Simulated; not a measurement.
# Quasiparticle gap of GaP (zincblende (110) film, 7 layers)

How far does one-shot GW move the LDA gap of GaP (zincblende (110) film, 7 layers)?

Main program and level: unnamed code; LDA, then G0W0 on it, plane waves, PAW.

## Step 1: Set-up

The cell holds 14 atoms: 7 Ga and 7 P. Its edges and angles: a = 3.854 Å, b = 5.450 Å, c = 46.700 Å, α = 90.0°, β = 90.0°, γ = 90.0°. It derives from GaP. Vacuum lies along c.

The structure was relaxed with LDA (ions only). The runs that relaxed it are not among those shown. The default PAW set here is soft_2. Its files were made with PBE. The Coulomb interaction is cut off across the vacuum.

## Step 2: The LDA band structure

The cheap functional maps the bands first; the places of the edges decide which points the dearer methods must see.

This step: DFT, LDA, plane waves, PAW.

input.yaml reads:

```yaml
crystal:
  lattice:
    - [3.8540855109, 0.0, 0.0]
    - [0.0, 5.4505, 0.0]
    - [0.0, 0.0, 46.7]
  atoms:
    - { symbol: Ga, position: [0.0, 0.0574055427, 0.387513044] }
    - { symbol: P, position: [0.5, 0.2617160879, 0.3743687915] }
    - { symbol: Ga, position: [0.5, 0.4851142704, 0.4174426372] }
    - { symbol: P, position: [0.0, 0.7319838638, 0.4190356087] }
    - { symbol: Ga, position: [0.0, -0.0107155935, 0.4597507363] }
    - { symbol: P, position: [0.5, 0.2384799374, 0.4591019747] }
    - { symbol: Ga, position: [0.5, 0.487015628, 0.5] }
    - { symbol: P, position: [0.0, 0.7350161543, 0.5] }
    - { symbol: Ga, position: [0.0, -0.0107155935, 0.5402492637] }
    - { symbol: P, position: [0.5, 0.2384799374, 0.5408980253] }
    - { symbol: Ga, position: [0.5, 0.4851142704, 0.5825573628] }
    - { symbol: P, position: [0.0, 0.7319838638, 0.5809643913] }
    - { symbol: Ga, position: [0.0, 0.0574055427, 0.612486956] }
    - { symbol: P, position: [0.5, 0.2617160879, 0.6256312085] }
  periodic: [true, true, false]
kpoints:
  mp_grid: { grid: [6, 4, 1] }
  band_path:
    path: [[0, 0, 0], [0.5, 0, 0], [0.5, 0.5, 0], [0, 0.5, 0], [0, 0, 0]]
    npoints: 6
hamiltonian:
  xc: lda
scf:
  occupations: { method: fermi_dirac, width: 0.02 }
  n_extra_bands: 8
output:
  eigenvalues: true
  write_density: true
  write_potential: true
  elf: true
  volumetric_format: npy
```

Command:

```bash
$ dft run input.yaml --threads 3 --pin off --max-ram 64512MiB --backend cuda --events-out ev --progress --plain --runs-dir out --devices 1 --max-vram 24GiB  # rebuilt from the run's record
```

Numbers of over 12 decimals in the logs are rounded to 6 here.

The program printed:

```text
scf.n_extra_bands = 8 over 63 filled bands (N_el = 126.0): the run solves 71 bands
GPUs: using 1 of 1 available (devices: 1).
Engine: dft, x86_64-unknown-linux-gnu
Pseudopotentials: kind: paw
Pseudopotential: Ga, paw, valence charge 13, recommended cutoff 420 eV (normal), Ga.paw
Pseudopotential: P, paw, valence charge 5, recommended cutoff 420 eV (normal), P.paw
Functional definition: SPW92
  exchange = slater_x
  correlation = pw_c
device memory: the entry about to start is reckoned to put 7.8 GiB on a device that reports 70.6 GiB free (of which the cap on the GPU budget leaves the run 24.0 GiB)
GPU FFT provider: cuFFT
GPU libraries: cuBLAS 13.8.2, cuFFT 12.4.0, cuSOLVER 12.3.4
Crystal: 14 atoms, lattice volume = 981.013 Å³
Basis set: ecut = 420 eV, 19215 PW (Γ)
Bands: 71, of which v1, the nominal top of the filled ones, is band 63 counted from 1 (62 counted from 0)
Symmetry: 4 space group operations
Space group: Pmm2 (ITA 25), of the structure as read, at distance tolerance 9.9e-5 Å
k-points: 12 of 24 (time reversal used)
Non-local potential: Ga, projectors of the file, l = 0: 2, l = 1: 2, l = 2: 3, l = 3: 1
Non-local potential: P, projectors of the file, l = 0: 2, l = 1: 2, l = 2: 2
PAW form: soft (Blöchl's): semilocal exchange-correlation on the pseudo side does not see the compensation charge
PAW frozen core: Ga, regenerated for the run's functional, and the local potential with it (the file was generated under x = pbe(κ = 0.804, μ = 0.219515), c = pbe(β = 0.066725))
PAW frozen core: P, regenerated for the run's functional, and the local potential with it (the file was generated under x = pbe(κ = 0.804, μ = 0.219515), c = pbe(β = 0.066725))
PAW one-centre angular grid: Ga, 590 points (default); XC on 64 Gauss nodes
PAW one-centre angular grid: P, 110 points (default); XC on 64 Gauss nodes
Initial density: superposition of atomic densities (neutral atoms: chi_scale 0, normalization atom), corrected by the library's trained network
Initial wavefunctions: pseudopotential atomic-orbital guess
GPU buffer pool allocated for 345600 grid points (all kernels)
GPU transforms: local potential and band sums: pruned to the plane-wave sphere, on 25×40×320
Functional: x = slater, c = lda
SCF iter   1: F=—  HF=-31033.737979 eV  |F-HF|=—  |Δ(HF+E_count)|=         —  Δρ=3.42e-3  dr2=1.23e-1  ethr=1.77e-3  ⟨swp⟩=10.8  Hψ=5036  notcnv=0  defer=1
preconditioner: auto → Resta (q_TF=auto, 1.938 Å⁻¹)  ε∞=2.0  [insulator: Δε(μ)=0.753 eV  Ē_g=12.992 eV  σ=0.020 eV  W_gap=1.00  n_scr=104 (ndim 8)  ℏωp=13.3 eV  f_vac=0.686  D(μ)=0.00/eV (n_scr^D=0)  ε∞_Penn≈2.0  vacuum switching on, ρ_ref=1.2e-2 e/Å³]
SCF iter   2: F=—  HF=-31033.706191 eV  |F-HF|=—  |Δ(HF+E_count)|=   3.18e-2  Δρ=1.58e-3  dr2=5.45e-2  ethr=9.77e-5  ⟨swp⟩=4.5  Hψ=1935  notcnv=0  defer=22
SCF iter   3: F=—  HF=-31033.704838 eV  |F-HF|=—  |Δ(HF+E_count)|=   1.35e-3  Δρ=8.85e-4  dr2=4.53e-2  ethr=4.33e-5  ⟨swp⟩=4.6  Hψ=1243  notcnv=0  defer=22
SCF iter   4: F=—  HF=-31033.699539 eV  |F-HF|=—  |Δ(HF+E_count)|=   5.30e-3  Δρ=3.00e-4  dr2=5.87e-4  ethr=3.59e-5  ⟨swp⟩=3.5  Hψ=1203  notcnv=0  defer=23
SCF iter   5: F=—  HF=-31033.699178 eV  |F-HF|=—  |Δ(HF+E_count)|=   3.61e-4  Δρ=6.98e-5  dr2=9.07e-5  ethr=4.66e-7  ⟨swp⟩=3.5  Hψ=2216  notcnv=0  defer=23
SCF iter   6: F=—  HF=-31033.699370 eV  |F-HF|=—  |Δ(HF+E_count)|=   1.92e-4  Δρ=2.50e-5  dr2=9.82e-6  ethr=7.20e-8  ⟨swp⟩=2.7  Hψ=1821  notcnv=0  defer=23
SCF iter   7: F=—  HF=-31033.699369 eV  |F-HF|=—  |Δ(HF+E_count)|=   5.98e-7  Δρ=7.76e-6  dr2=1.52e-6  ethr=7.79e-9  ⟨swp⟩=3.0  Hψ=1878  notcnv=0  defer=23
SCF iter   8: F=—  HF=-31033.699369 eV  |F-HF|=—  |Δ(HF+E_count)|=   1.46e-7  Δρ=2.74e-6  dr2=1.13e-7  ethr=1.21e-9  ⟨swp⟩=2.7  Hψ=1577  notcnv=0  defer=23
SCF iter   9: F=-31033.699369 eV  HF=-31033.699369 eV  |F-HF|=1.61e-8  |Δ(HF+E_count)|=   3.21e-9  Δρ=1.31e-6  dr2=2.10e-8  ethr=7.94e-11  ⟨swp⟩=12.8  Hψ=2999  notcnv=0
SCF 1 converged in 9 iterations: F = -31033.699369 eV  dr2 = 2.10e-8
  greatest PAW one-centre occupation: 0.995 electrons in one spin orbital (limit 2), on the Ga atom at site 0 (counted from 0), in its partial waves of l = 2
device memory: the entry about to start is reckoned to put 5.3 GiB on a device that reports 73.4 GiB free (of which the cap on the GPU budget leaves the run 23.9 GiB)
NSCF: frozen V_eff on 25 k-points
WARN: The output density's exchange-correlation potential varies sharply where the density is thin. Do not read a vacuum level from v_tot or v_xc, or from such a field of the output density. On a cell that repeats whose density bears no net charge and no dipole along the vacuum's axis use v_es (v_loc + v_h of the components); under efield.dipole_correction with no amplitude use v_es + v_field, which holds any externa [...]
SCF converged after 9 iterations
Free energy (F): -31033.699369 eV
Harris-Foulkes:  -31033.699369 eV  (|F-HF|=1.61e-8)
Internal energy: -31033.699369 eV  (E = F + TS)
E sigma→0 (E₀):  -31033.699369 eV
Fermi energy:    -5.116965 eV
--- Per-component energies (eV) ---
  E_band       = -1997.459582
  E_kinetic    = 1304.322274
  E_local      = -520474.747637  (includes V_loc(G=0)·N_el)
  E_nonlocal   = 3232.550838
  E_hartree    = 258862.915776
  E_xc         = -909.018332
  E_vxc        = -835.024927  (∫ρ·V_xc dr)
  E_paw        = -17167.460124  (= ΣΔE_a)
  E_vpaw       = -2950.425029  (= ΣTr[D̂ρ^β])
  E_aug_tail   = -0.000812  (compensation charges beyond the density's cutoff)
  E_ewald      = 244104.817829
  E_core_change = 12.920820  (= ΣΔE_core)
  E_smearing   = -0.000000  (= −TS)
  E_closure    = 0.000000  (closes the sum)
  Σ components = -31033.699369   (vs F -31033.699369, Δ=0.00e0)
--- Band table (eV; the first three rows and the last of 12) ---
[... rows of the band table ...]
```

Wall time 10 s (1 × NVIDIA H100 80GB HBM3 (shared by 3 runs) with 3 threads of AMD EPYC 7R13 (Zen 3), shared host); peak memory 1.4 GiB; 7 s of CPU time.

This step gave:

```
filled bands                    : 63
gap                             : 0.8562 eV
valence top at                  : Γ
conduction bottom at            : X
least direct gap                : 1.520 eV
cell height                     : 46.7 Å
thickness between outer atoms   : 11.73 Å
ionisation potential (top face) : 5.545 eV
electron affinity (top face)    : 4.689 eV
```

The gap is indirect, with the least direct gap 0.66 eV higher.

Electronic bands along the path, in eV, zero at the top of the highest nominally filled band:

```
  point  band 60  band 61  band 62  band 63  band 64  band 65  band 66  band 67
      Γ    -0.26    -0.18    -0.17     0.00     1.55     1.77     1.78     2.37
halfway    -1.46    -1.17    -0.86    -0.44     1.92     1.94     2.39     2.95
      X    -1.73    -1.45    -0.97    -0.66     0.86     1.26     1.81     2.12
halfway    -1.50    -1.42    -0.85    -0.60     1.47     1.50     2.39     2.59
      S    -1.38    -1.23    -0.75    -0.51     1.41     2.09     2.42     3.12
halfway    -1.11    -1.08    -0.66    -0.53     2.19     2.30     3.08     3.19
      Y    -1.09    -1.00    -0.80    -0.61     1.37     1.77     1.86     2.34
halfway    -0.61    -0.59    -0.51    -0.28     1.62     1.84     2.11     2.21
      Γ    -0.26    -0.18    -0.17     0.00     1.55     1.77     1.78     2.37
```

The electronic bands as a text plot (rows in eV, shown from -1.9 to 2.1 only):

```
    2.0 | +++   +++  +++  ++      ++     +++     +++    ++    ++
    1.8 |+              ++      ++                  ++    +++++++
    1.6 |                       ++    +++        +++  ++++++++
    1.5 |+         ++         ++  ++++                ++      +++
    1.3 |            +++++++++                      ++
    1.2 |                   ++
    1.0 |            +++  ++
    0.8 |               ++
    0.7 |
    0.5 |
    0.3 |
    0.2 |
    0.0 |*                                                    ***
   -0.2 |****                                               *****
   -0.3 |*******                                          *******
   -0.5 |************           ********************    *********
   -0.7 |            ***********    **   ***************  ****
   -0.8 | ***   ***         ********  ***           **  **
   -1.0 |    ***   *********             ********   ******
   -1.2 |    ******               *******   ***  *******
   -1.3 |          **           **  **   ********
   -1.5 |    ******  *****************
   -1.7 |               ************  ***
   -1.8 |       **************
         Γ               X           S               Y          Γ
```

Electrostatic potential energy in the cb plane at fractional x = 0.000, with atoms of Ga and P within 0.2 Å of it. With pseudopotentials it is smooth inside the atoms' cores, unlike the true potential.

Values in eV, 8 rows by 16 columns, each cell a mean:
```
  0   0   0   0   0   0  -1  -9 -22 -14 -11 -26 -21 -13 -14 -28
  0   0   0   0   0   0  -1  -3  -6 -36 -30 -11 -12 -42 -23 -11
  0   0   0   0   0   0   0  -1  -4 -36 -30  -3  -7 -41 -22  -2
  0   0   0   0   0   0   0   0  -2 -10  -8  -2  -3 -11  -5  -1
  0   0   0   0   0   0   0  -1  -2  -2  -2  -1  -1  -2  -2  -1
  0   0   0   0   0   0   0  -3  -6  -3  -2  -2  -2  -2  -2  -2
  0   0   0   0   0   0  -1 -11 -25  -9  -3 -12  -8  -2  -4 -14
  0   0   0   0   0   0  -2 -17 -28 -14  -7 -27 -21  -3 -11 -28
```
Columns run along c (16.0 Å, from fractional 0.21 to 0.55 of the cell; values clipped at the 3rd and 97th percentile), rows up along b (5.5 Å). Atoms in or near the plane, at fractional coordinates: Ga at (0.39, 0.06), P at (0.42, 0.73), Ga at (0.46, 0.99), P at (0.50, 0.74), Ga at (0.54, 0.99).

Valence density in the cb plane at fractional x = 0.000, with atoms of Ga and P within 0.2 Å of it. It is the smooth field of the valence electrons, not physical close to the nuclei.

Values in e/Å³, 8 rows by 16 columns, each cell a mean:
```
 0  0  0  0  0  0  0  0  1  1  0  8  2  0  1 10
 0  0  0  0  0  0  0  0  0  1  1  0  0  1  1  0
 0  0  0  0  0  0  0  0  0  0  0  0  0  0  0  0
 0  0  0  0  0  0  0  0  0  0  0  0  0  0  0  0
 0  0  0  0  0  0  0  0  0  0  0  0  0  0  0  0
 0  0  0  0  0  0  0  0  0  0  0  0  0  0  0  0
 0  0  0  0  0  0  0  0  3  0  0  0  0  0  0  0
 0  0  0  0  0  0  0  1 19  0  0 11  3  0  0 13
```
Columns run along c (16.0 Å, from fractional 0.21 to 0.55 of the cell), rows up along b (5.5 Å). Atoms in or near the plane, at fractional coordinates: Ga at (0.39, 0.06), P at (0.42, 0.73), Ga at (0.46, 0.99), P at (0.50, 0.74), Ga at (0.54, 0.99).

## Step 3: The quasiparticle correction

G0W0 replaces the xc potential by the self-energy, built once from these orbitals. Only a window of levels is corrected, while the sums run over the empty bands that the input names.

This step: G0W0 on LDA, plane waves, PAW.

input.yaml, as its differences from that of step 2:

```diff
@@ -23,5 +23,2 @@
   mp_grid: { grid: [6, 4, 1] }
-  band_path:
-    path: [[0, 0, 0], [0.5, 0, 0], [0.5, 0.5, 0], [0, 0.5, 0], [0, 0, 0]]
-    npoints: 6
 hamiltonian:
@@ -29,9 +26,9 @@
 scf:
-  occupations: { method: fermi_dirac, width: 0.02 }
-  n_extra_bands: 8
-output:
-  eigenvalues: true
-  write_density: true
-  write_potential: true
-  elf: true
-  volumetric_format: npy
+  occupations: { method: fixed }
+  convergence: { dr2_threshold: 1.0e-10 }
+gw:
+  n_empty_bands: 1035
+  ecut_chi: 60.0
+  qp_bands: [v2, c2]
+  qp_kpoints: band_edges
+  screening: { model: contour_deformation }
```

The program printed:

```text
GPUs: using 1 of 1 available (devices: 1).
[...]
GPU FFT provider: cuFFT
GPU libraries: cuBLAS 13.8.2, cuFFT 12.4.0, cuSOLVER 12.3.4
Crystal: 14 atoms, lattice volume = 981.013 Å³
Basis set: ecut = 420 eV, 19215 PW (Γ)
Bands: 77, of which v1, the nominal top of the filled ones, is band 63 counted from 1 (62 counted from 0)
Symmetry: 4 space group operations
[...]
k-points: 12 of 24 (time reversal used)
[...]
GPU buffer pool allocated for 345600 grid points (all kernels)
[...]
SCF iter   1: F=—  HF=-31033.736317 eV  |F-HF|=—  |Δ(HF+E_count)|=         —  Δρ=3.43e-3  dr2=1.25e-1  ethr=1.77e-3  ⟨swp⟩=6.5  Hψ=4332  notcnv=0  defer=141
[...]
SCF iter  12: F=-31033.699369 eV  HF=-31033.699369 eV  |F-HF|=7.17e-10  |Δ(HF+E_count)|=  7.17e-10  Δρ=3.31e-8  dr2=1.44e-11  ethr=1.00e-12  ⟨swp⟩=18.7  Hψ=5652  notcnv=0
SCF 1 converged in 12 iterations: F = -31033.699369 eV  dr2 = 1.44e-11
[...]
NSCF: frozen V_eff on 12 k-points
the band table was solved once the SCF had ended and its energy, with any forces and stress, was formed, with the checks that follow a solve (4361 applications of the Hamiltonian). They found nothing against the state; the energy, forces and stress were not computed again (output.eigenvalues in the input reference)
[...]
G₀W₀ screening: q 1/12
[... further progress lines ...]
SCF converged after 12 iterations
Free energy (F): -31033.699369 eV
[...]
Internal energy: -31033.699369 eV  (E = F + TS)
E sigma→0 (E₀):  -31033.699369 eV
Fermi energy:    -5.545087 eV
[...]
--- Band table (eV; the first three rows and the last of 12) ---
[... rows of the band table ...]
  ° read free of the cell's end (the report's vacuum.weakly_bound_levels)
--- G₀W₀: contour deformation, 7 samples at zero and on the imaginary axis and 1 off it, 24 q-points, 1035 empty bands' worth ---
  eigenvalues of the whole cell's RPA ε∞ on this k-mesh (on a slab, of 1 + 4πα/V) = 1.2669, 3.7609, 4.5604; static W/v taken at q = 0 is 0.401778
  gw.qp_kpoints: band_edges: 7 of 12 stored k-points solved, in 1 pass; an edge of the gap read off the rows below is read off those points alone
    valence top: of the k-points left out ik 8 came nearest to being solved in a further pass, in band 63 (counted from 1, as in the quasiparticle table): it holds the edge there only if its correction is more favourable than any solved in that band by at least 0.522 eV; those differ by 0.109 eV
    conduction bottom: of the k-points left out ik 10 came nearest to being solved in a further pass, in band 64 (counted from 1, as in the quasiparticle table): it holds the edge there only if its correction is more favourable than any solved in that band by at least 0.617 eV; those differ by 0.222 eV
    ik  band        ε_KS         Σx   Σc(E_QP)       V_xc       Z   E_QP_lin       E_QP  E_QP is
     0    62     -5.7096   -17.0337     1.3398   -15.4771  0.7482    -5.9273    -5.9265  root
     0    63     -5.5451   -17.0898     1.2763   -15.6133  0.7533    -5.7460    -5.7453  root
     0    64     -3.9935    -7.5938    -3.5462   -11.6874  0.7704    -3.4403    -3.4461  root
     0    65     -3.7749    -9.1835    -3.4659   -13.4392  0.7634    -2.9713    -2.9851  root
     1    62     -6.0566   -15.9460     1.4715   -14.2119  0.7379    -6.3206    -6.3191  root
     1    63     -5.8306   -16.2740     1.3555   -14.7028  0.7420    -6.0472    -6.0463  root
     1    64     -3.9257    -7.7548    -3.4929   -11.8623  0.7663    -3.3035    -3.3112  root
     1    65     -3.6998    -8.3856    -3.5342   -12.6194  0.7597    -2.9892    -3.0003  root
     2    62     -6.3468   -15.7129     1.5985   -13.8296  0.7261    -6.6336    -6.6316  root
     2    63     -6.1553   -15.9502     1.5632   -14.1293  0.7317    -6.4145    -6.4129  root
     2    64     -4.1748    -8.2941    -3.4355   -12.4570  0.7661    -3.4365    -3.4475  root
     2    65     -3.7749    -8.8570    -3.5391   -13.1559  0.7638    -3.0025    -3.0152  root
     3    62     -6.1094   -15.9685     1.4904   -14.1967  0.7362    -6.3925    -6.3907  root
     3    63     -5.8613   -15.7289     1.3850   -14.0855  0.7398    -6.1211    -6.1198  root
     3    64     -3.4498    -7.5509    -3.5688   -11.7155  0.7548    -2.8448    -2.8541  root
     3    65     -3.1698    -7.8991    -3.6947   -12.2441  0.7496    -2.5086    -2.5196  root
     4    62     -5.9394   -16.2980     1.4037   -14.6568  0.7436    -6.1779    -6.1768  root
     4    63     -5.8283   -16.0907     1.4392   -14.3969  0.7373    -6.0842    -6.0829  root
     4    64     -3.5128    -7.6367    -3.5580   -11.8209  0.7566    -2.8765    -2.8867  root
     4    65     -3.1784    -7.6728    -3.6360   -11.9529  0.7487    -2.5228    -2.5343  root
     9    62     -6.5145   -15.0328     1.8652   -12.8052  0.7078    -6.8816    -6.8769  root
     9    63     -6.2094   -15.3763     1.6950   -13.3721  0.7203    -6.5213    -6.5187  root
     9    64     -4.6889    -7.1020    -3.3522   -10.9597  0.7669    -4.1784    -4.1834  root
     9    65     -4.2864    -7.3775    -3.3906   -11.3259  0.7599    -3.7218    -3.7287  root
    11    62     -6.2924   -15.7518     1.6682   -13.7848  0.7277    -6.5935    -6.5913  root
    11    63     -6.0539   -15.6423     1.6786   -13.6693  0.7241    -6.3505    -6.3483  root
    11    64     -4.1317    -8.2070    -3.4720   -12.3730  0.7618    -3.4270    -3.4376  root
    11    65     -3.4572    -7.9117    -3.5988   -12.1559  0.7471    -2.7993    -2.8119  root
```

Wall time 1.9 min (1 × NVIDIA H100 80GB HBM3 (shared by 3 runs) with 3 threads); peak memory 7.8 GiB; 3.7 min of CPU time.

This step gave:

```
bands summed                                 : 1098
plane waves in the screening matrix          : 1045
q-points in the mesh                         : 24
G0W0 gap on the mesh                         : 1.562 eV
k of the valence top                         : 0, 0, 0
k of the conduction bottom                   : -0.5, 0, 0
starting gap on the mesh                     : 0.8562 eV
Z at the valence top                         : 0.7533
Z at the conduction bottom                   : 0.7669
least direct G0W0 gap on the computed points : 2.299 eV
```

The gap on the mesh goes from 0.86 eV to 1.56 eV, a correction of +0.71 eV. Between the two edge states, bare exchange in place of the xc potential would open the gap by 5.33 eV, and correlation takes back 4.63 eV.

Limits: finite bands, cutoff and mesh; coarse mesh for a sheet; no spin-orbit coupling. v1 is the top filled band, c1 the lowest empty one. Levels before and after the correction, in eV, zero at the valence-band top of each column:

|  | conduction bottom | valence top |
| --- | --- | --- |
| Kohn-Sham | 0.86 | 0.00 |
| G0W0 | 1.56 | 0.00 |

```
                   level  occupation  energy (eV)
Kohn-Sham           Γ v2           2       -0.165
Kohn-Sham           Γ v1           2        0.000
Kohn-Sham           Γ c1           0        1.552
Kohn-Sham           Γ c2           0        1.770
Kohn-Sham  (-0.5 0 0) v2           2       -0.969
Kohn-Sham  (-0.5 0 0) v1           2       -0.664
Kohn-Sham  (-0.5 0 0) c1           0        0.856
Kohn-Sham  (-0.5 0 0) c2           0        1.259
     G0W0           Γ v2           2       -0.181
     G0W0           Γ v1           2        0.000
     G0W0           Γ c1           0        2.299
     G0W0           Γ c2           0        2.760
     G0W0  (-0.5 0 0) v2           2       -1.132
     G0W0  (-0.5 0 0) v1           2       -0.773
     G0W0  (-0.5 0 0) c1           0        1.562
     G0W0  (-0.5 0 0) c2           0        2.017
```

The parts of the quasiparticle energy at the two band edges (eV; QP = start + Σx + Σc − Vxc):

```csv
run,edge,start,Σx,Σc,Vxc,Z,QP
G0W0,valence top,-5.55,-17.09,1.28,-15.61,0.75,-5.75
G0W0,conduction bottom,-4.69,-7.10,-3.35,-10.96,0.77,-4.18
```

[end of part 1 of 2]

[Paths, hosts, dates, memory and timing lines, banners, echoed tables and standing remarks are left out of the program output.]

[Logs are printed without paths, hosts, clocks, repeated set-up lines and the standing remarks that a program may print on its own settings, such as how far it seeks lower states.]

[Runs of the session that timed out or met a known fault of the program may be left out.]

[Cells called generated may have been cut or substituted from an entry of the Crystallography Open Database or the Materials Project.]

[Hosts, paths, dates, database ids (printed as entryN), source tags and the programs' standing remarks are cut or masked in the printed files.]
